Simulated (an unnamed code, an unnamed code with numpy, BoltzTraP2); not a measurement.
# CuAgBr2 (invented, CuAu-ordered zincblende type): band edges, effective masses and transport, part 3 of 4

Wanted: the gap, valleys, effective masses and constant-relaxation-time transport of CuAgBr2 (invented, CuAu-ordered zincblende type).

unnamed code; DFT LDA, scalar-relativistic, plane waves, PAW.

So far, gap on the ground-state mesh (eV): step 2 (a first look on a coarse mesh) 0.255; step 3 (rough relaxation) 0.325; step 4 (relaxation) 0.291; step 5 (tighter thresholds) 0.292. The relaxed cell has a = 3.975, c = 6.035 Å (conventional setting).

### 7. Effective masses

Central differences along 13 directions give the curvature at each extremum. Two step lengths are used, which the caption names.

input.yaml reads:

```yaml
crystal:
  lattice:
    - [3.9745258249, 0.0, 0.0]
    - [0.0, 3.9745258249, 0.0]
    - [0.0, 0.0, 6.0352231498]
  atoms:
    - { symbol: Cu, position: [0.0, 0.0, 0.0] }
    - { symbol: Ag, position: [0.5, 0.5, 0.5] }
    - { symbol: Br, position: [0.0, 0.5, 0.2189799588] }
    - { symbol: Br, position: [0.5, 0.0, 0.7810200412] }
kpoints:
  mp_grid: { grid: [10, 10, 6] }
hamiltonian:
  xc: lda
scf:
  occupations: { method: gaussian, width: 0.01 }
  n_extra_bands: 10
output:
  eigenvalues: true
  eigenstates:
    kpoints:
      - [0.0, 0.0, 0.0]
      - [0.005060523, 0.0, 0.0]
      - [0.0, 0.005060523, 0.0]
      - [0.0, 0.0, 0.007684285]
      - [0.00357833, 0.00357833, 0.0]
      - [0.00357833, -0.00357833, 0.0]
      - [0.00357833, 0.0, 0.00543361]
      - [0.00357833, 0.0, -0.00543361]
      [... 151 more points cut here ...]
checkpoint:
  read: start.run
  write: ck
  compress: false
  write_wavefunctions: false
  write_every: 100000
```

The run is started by

```
> dft run input.yaml --threads 2 --pin off --max-ram 5120MiB --backend cpu --events-out ev --progress --plain --runs-dir out
```

Numbers of over 12 decimals in the logs are rounded to 6 here.

Log:

```text
[...]
Crystal: 4 atoms, lattice volume = 95.338 Å³
Basis set: ecut = 420 eV, 1853 PW (Γ)
Bands: 36, of which v1, the nominal top of the filled ones, is band 26 counted from 1 (25 counted from 0)
Symmetry: 8 space group operations
[...]
k-points: 84 of 600 (time reversal used)
[...]
SCF iter   2: F=-19402.380902 eV  HF=-19402.380902 eV  |F-HF|=8.66e-10  |Δ(HF+E_count)|=   2.85e-8  Δρ=1.12e-6  dr2=6.46e-10  ethr=1.00e-12  ⟨swp⟩=6.6  Hψ=12788  notcnv=0
SCF 1 converged in 2 iterations: F = -19402.380902 eV  dr2 = 6.46e-10
[...]
SCF converged after 2 iterations
Free energy (F): -19402.380902 eV
[...]
Internal energy: -19402.380902 eV  (E = F + TS)
E sigma→0 (E₀):  -19402.380902 eV
Fermi energy:    7.380601 eV
[...]
--- Band table (eV; the first three rows and the last of 84) ---
  k-point 0: bands = [... 22 lower, 5.6658, 7.1408, 7.2344, 7.2344, 7.5265, 10.6381, 11.6601, 13.5801, ... 6 higher]
  k-point 1: bands = [... 22 lower, 5.7056, 6.7928, 7.1321, 7.1321, 8.1054, 10.6292, 11.6489, 13.2478, ... 6 higher]
  k-point 2: bands = [... 22 lower, 5.8124, 6.4828, 6.9080, 6.9080, 9.0130, 10.5028, 11.6487, 12.5187, ... 6 higher]
  k-point 83: bands = [... 22 lower, 5.6688, 5.6720, 6.0419, 6.1080, 11.9512, 12.1703, 12.1703, 12.7467, ... 6 higher]
```

Run time: 30 s. Hardware: 2 threads of Arm Neoverse V2, shared host; peak memory 0.52 GiB.

Numbers from this step:

| Property | Result |
| --- | --- |
| gap | 0.2921 eV |
| least direct gap at the extrema | 0.2921 eV |

Principal masses from central differences at 0.008 and 0.03 1/Å; none where several bands meet, where no mass tensor could be fitted or where the gap at the point is too small for a parabola. Band extrema:

```
      band  point  k1    k2    k3  valleys in the zone  degeneracy  E - E_VBM (eV)  direct gap there (eV)  m1 (m_e)  m2 (m_e)  m3 (m_e)  DOS mass of one valley (m_e)  conductivity mass (m_e)  non-parabolicity (1/eV)
conduction      Γ   0     0     0                    1           1          0.2921                 0.2921    0.0843    0.0843     0.102                        0.0897                   0.0894                      2.5
   valence      Γ   0     0     0                    1           2               0                 0.2921         -         -         -                             -                        -                        -
   valence      R   0  -0.5  -0.5                    2           1         -0.4768                   2.83      0.68      1.75       2.8                          1.49                     1.25                        -
```

Cartesian directions of the cell. Directional masses, by row:

```
      band  point  branch from the edge  offset from the edge (eV)  m along 100 (m_e)  m along 010 (m_e)  m along 001 (m_e)  m along 110 (m_e)  m along 101 (m_e)  m along 011 (m_e)  m along 111 (m_e)
conduction      Γ                     1                          0             0.0843             0.0843              0.102             0.0843             0.0922             0.0922             0.0894
   valence      Γ                     1                          0               4.14               4.14               1.05              0.901               1.67               1.67              0.944
   valence      Γ                     2                          0             0.0942             0.0942               1.05              0.102              0.174              0.174              0.148
   valence      Γ                     3                     0.0936               1.45               1.45              0.129               1.48              0.234              0.234              0.325
   valence      R                     1                          0               1.74               2.75              0.677               2.15              0.981                1.1               1.26
   valence      R                     2                      0.082               0.51                  -                  -               1.25               1.06                  -               1.96
```

Band alignment, in eV, zero at the valence-band maximum:

```
              energy (eV)
conduction Γ         0.29
   valence Γ         0.00
   valence Γ         0.00
   valence Γ        -0.09
   valence R        -0.48
   valence R        -0.56
```

The refined gap is 0.292 eV, within a few meV of the value on the ground-state mesh.

### 8. Transport from the interpolated bands

The bands are interpolated by star functions and summed on a fine mesh. With rigid bands and one relaxation time τ, the Seebeck coefficient is free of τ and the conductivities scale with it.

This step: DFT LDA, scalar-relativistic, plane waves, PAW (unnamed code with numpy post-processing).

Numbers from this step:

| Item | Value |
| --- | --- |
| hole density-of-states mass at 300 K | 2.04 m_e, all valleys |
| electron density-of-states mass at 300 K | 0.12 m_e, all valleys; rough where light |
| gap used | 0.2921 eV |

Rigid bands, constant relaxation time; rows that the mesh does not resolve are left out; y agrees with x. Transport, by row, the first 40 of 42 rows:

```
T (K)  doping (cm^-3, + holes)  mu - E_VBM (eV)  S x (uV/K)  S z (uV/K)  sigma/tau x (1/(Ω m s))  sigma/tau z (1/(Ω m s))  kappa_e/tau x (W/(m K s))  kappa_e/tau z (W/(m K s))  S² sigma/tau x (W/(m K² s))  S² sigma/tau z (W/(m K² s))  R_H, B along z (cm³/C)  Lorenz number (1e-8 V²/K²)  conductivity mass (m_e)  minority/majority carriers  mean S with tau ~ 1/DOS (uV/K)
  300                 -1.00e21            1.478       -10.1          -9                  5.61e19                  6.05e19                    4.07e14                    4.38e14                       5.75e9                       4.94e9                -0.00596                        2.42                     0.49                    1.10e-26                               1
  300                 -3.00e20            1.002       -16.6       -17.2                  2.39e19                  2.47e19                    1.76e14                    1.83e14                       6.55e9                       7.34e9                 -0.0204                        2.46                     0.35                    3.50e-18                             0.1
  300                 -1.00e20           0.7231       -24.8       -25.5                  1.10e19                  1.07e19                    7.96e13                    7.87e13                       6.78e9                       6.95e9                 -0.0623                        2.42                    0.258                    5.20e-13                              -5
  300                 -3.00e19           0.5266       -45.7       -45.3                  4.49e18                  4.32e18                    3.20e13                    3.05e13                       9.39e9                       8.85e9                   -0.21                        2.37                    0.191                     3.50e-9                           -14.5
  300                  1.00e17           0.1684       219.2       163.7                  4.82e15                  4.24e15                    7.07e11                    6.46e11                       2.32e8                       1.14e8                   -99.4                        49.5                        -                        0.08                          -538.8
  300                  1.00e18           0.1109       574.4       577.6                  2.69e16                  2.21e16                    2.74e11                    2.64e11                       8.89e9                       7.37e9                    4.03                        3.56                     1.11                     9.40e-4                            31.6
  300                  3.00e18           0.0822       489.7       494.9                  8.02e16                  6.56e16                    4.96e11                    4.73e11                      1.92e10                      1.61e10                    1.48                        2.16                     1.12                     1.00e-4                           346.6
  300                  1.00e19           0.0503       387.9         394                  2.67e17                  2.18e17                    1.53e12                    1.45e12                      4.01e10                      3.38e10                   0.442                        2.01                     1.13                     9.00e-6                           315.5
  300                  3.00e19           0.0196       295.7       303.6                  7.96e17                  6.48e17                    4.61e12                    4.34e12                      6.96e10                      5.98e10                   0.143                        2.02                     1.13                     9.10e-7                           230.3
  300                  1.00e20          -0.0191       200.7       213.1                  2.59e18                  2.12e18                    1.56e13                    1.44e13                      1.04e11                      9.61e10                   0.039                        2.09                     1.16                     6.10e-8                           137.8
  300                  3.00e20          -0.0657       129.5       145.4                  7.14e18                  6.18e18                    4.69e13                    4.21e13                      1.20e11                      1.31e11                  0.0116                        2.21                     1.24                     3.40e-9                            71.8
  300                  1.00e21          -0.1418        80.4        85.3                  2.02e19                  2.00e19                    1.43e14                    1.31e14                      1.31e11                      1.45e11                 0.00378                         2.3                      1.4                    5.30e-11                            40.1
  600                 -3.00e20            0.996       -33.5       -35.9                  2.38e19                  2.47e19                    3.45e14                    3.57e14                      2.67e10                      3.18e10                 -0.0205                        2.42                    0.351                     3.60e-9                            -4.4
  600                 -1.00e20           0.7133       -51.2       -53.9                  1.08e19                  1.06e19                    1.53e14                    1.52e14                      2.83e10                      3.07e10                  -0.063                        2.37                    0.263                     2.60e-6                           -10.6
  600                 -3.00e19           0.5113       -88.5       -88.9                  4.30e18                  4.14e18                    5.71e13                    5.57e13                      3.37e10                      3.27e10                  -0.213                        2.22                    0.199                     4.20e-4                             -34
  600                 -1.00e19           0.3926      -143.3        -143                  1.70e18                  1.65e18                    2.26e13                    2.18e13                      3.50e10                      3.37e10                  -0.631                         2.2                    0.169                       0.012                           -80.7
  600                 -3.00e18           0.3127      -197.4      -198.3                  6.64e17                  6.42e17                    1.49e13                    1.40e13                      2.59e10                      2.52e10                   -1.71                        3.71                        -                        0.17                          -152.1
  600                 -1.00e18           0.2792      -199.6      -203.1                  4.20e17                  4.04e17                    1.76e13                    1.63e13                      1.67e10                      1.67e10                   -2.64                        6.91                        -                        0.53                          -194.7
  600                 -1.00e17           0.2633      -182.2        -188                  3.40e17                  3.26e17                    2.04e13                    1.88e13                      1.13e10                      1.15e10                   -3.13                        9.86                        -                        0.94                          -215.9
  600                  1.00e17           0.2599      -175.9      -182.3                  3.25e17                  3.12e17                    2.11e13                    1.94e13                      1.01e10                      1.04e10                   -3.23                        10.7                        -                        0.94                          -221.8
  600                  1.00e18           0.2449      -134.7      -144.2                  2.73e17                  2.61e17                    2.44e13                    2.25e13                       4.96e9                       5.43e9                   -3.54                        14.7                        -                        0.54                          -242.4
  600                  3.00e18           0.2174         7.5        -7.4                  2.22e17                  2.09e17                    2.97e13                    2.77e13                     12500000                     11500000                   -3.23                        22.2                        -                         0.2                          -281.8
  600                  1.00e19           0.1647       327.9       323.1                  2.84e17                  2.57e17                    2.53e13                    2.42e13                      3.05e10                      2.68e10                  -0.536                        15.2                     1.05                       0.027                          -328.5
  600                  3.00e19           0.1079       383.3       389.9                  6.92e17                  6.19e17                    1.74e13                    1.59e13                      1.02e11                      9.41e10                  0.0783                        4.21                     1.27                      0.0031                            -179
  600                  1.00e20           0.0418       305.5       313.6                  2.22e18                  1.99e18                    2.99e13                    2.53e13                      2.07e11                      1.96e11                  0.0372                        2.21                     1.32                     2.60e-4                           131.4
  600                  3.00e20          -0.0257       222.9         229                  6.39e18                  5.87e18                    8.11e13                    6.67e13                      3.18e11                      3.08e11                  0.0126                        2.05                     1.36                     2.40e-5                           138.4
  600                  1.00e21          -0.1196       145.6       142.8                  1.96e19                  1.87e19                    2.53e14                    2.06e14                      4.16e11                      3.82e11                 0.00385                        2.05                     1.46                     1.20e-6                            82.4
  900                 -3.00e20           0.9851         -50       -53.3                  2.35e19                  2.44e19                    5.03e14                    5.21e14                      5.89e10                      6.94e10                 -0.0207                        2.38                    0.355                     5.50e-6                            -8.3
  900                 -1.00e20           0.6969       -76.8       -80.6                  1.05e19                  1.04e19                    2.17e14                    2.18e14                      6.20e10                      6.73e10                 -0.0639                        2.31                     0.27                     6.80e-4                           -20.2
  900                 -3.00e19           0.4899      -122.5      -124.4                  4.16e18                  4.02e18                    9.29e13                    9.09e13                      6.25e10                      6.23e10                  -0.208                        2.49                        -                       0.032                           -60.5
  900                 -1.00e19           0.3859      -146.4      -149.2                  2.11e18                  2.04e18                    8.26e13                    7.71e13                      4.52e10                      4.53e10                  -0.442                         4.3                        -                        0.27                          -111.6
  900                 -3.00e18           0.3444      -136.1      -141.1                  1.56e18                  1.50e18                    9.68e13                    8.87e13                      2.89e10                      2.99e10                  -0.586                        6.78                        -                        0.68                          -141.6
  900                 -1.00e18           0.3329      -127.7      -133.7                  1.44e18                  1.38e18                    1.03e14                    9.38e13                      2.35e10                      2.47e10                  -0.625                         7.8                        -                        0.88                          -149.8
  900                 -1.00e17           0.3279      -122.9      -129.4                  1.39e18                  1.34e18                    1.06e14                    9.64e13                      2.10e10                      2.24e10                   -0.64                         8.3                        -                        0.99                          -153.5
  900                  1.00e17           0.3268      -121.8      -128.4                  1.38e18                  1.32e18                    1.06e14                    9.69e13                      2.05e10                      2.18e10                  -0.644                        8.41                        -                        0.99                          -154.4
  900                  1.00e18           0.3219      -116.3      -123.4                  1.34e18                  1.28e18                    1.09e14                    9.95e13                      1.81e10                      1.95e10                  -0.658                        8.94                        -                        0.88                          -158.3
  900                  3.00e18           0.3113      -101.9      -110.1                  1.25e18                  1.20e18                    1.16e14                    1.06e14                      1.30e10                      1.45e10                  -0.683                        10.2                        -                        0.69                          -169.9
  900                  1.00e19           0.2788       -31.8       -44.3                  1.06e18                  1.00e18                    1.37e14                    1.25e14                       1.07e9                       1.97e9                  -0.691                        14.3                        -                        0.32                          -198.9
  900                  3.00e19           0.2172       178.1       162.1                  1.03e18                  9.57e17                    1.49e14                    1.37e14                      3.28e10                      2.51e10                  -0.339                          16                        -                       0.073                          -243.4
  900                  1.00e20           0.1265       325.5       317.1                  2.13e18                  1.93e18                    1.02e14                    8.93e13                      2.26e11                      1.94e11                 0.00291                        5.28                     1.38                      0.0078                          -229.4
```

Mean of the diagonal. Table of Seebeck coefficient by p-type doping:

```
p-type doping (cm^-3)  300 K (μV/K)  600 K (μV/K)  900 K (μV/K)
               1.0e17           201          -178          -124
               1.0e18           576          -138          -119
               3.0e18           491           2.5          -105
               1.0e19           390           326           -36
               3.0e19           298           386           173
               1.0e20           205           308           323
               3.0e20           135           225           276
               1.0e21            82           145           189
```

(Part 3 of 4 ends here.)

[Launcher and loader lines and one remark on files are left out of these logs.]

[Logs are printed without paths, hosts, clocks, repeated set-up lines and the standing remarks that a program may print on its own settings, such as how far it seeks lower states.]

[Hosts, paths, dates, database ids (printed as entryN), source tags and the programs' standing remarks are cut or masked in the printed files.]
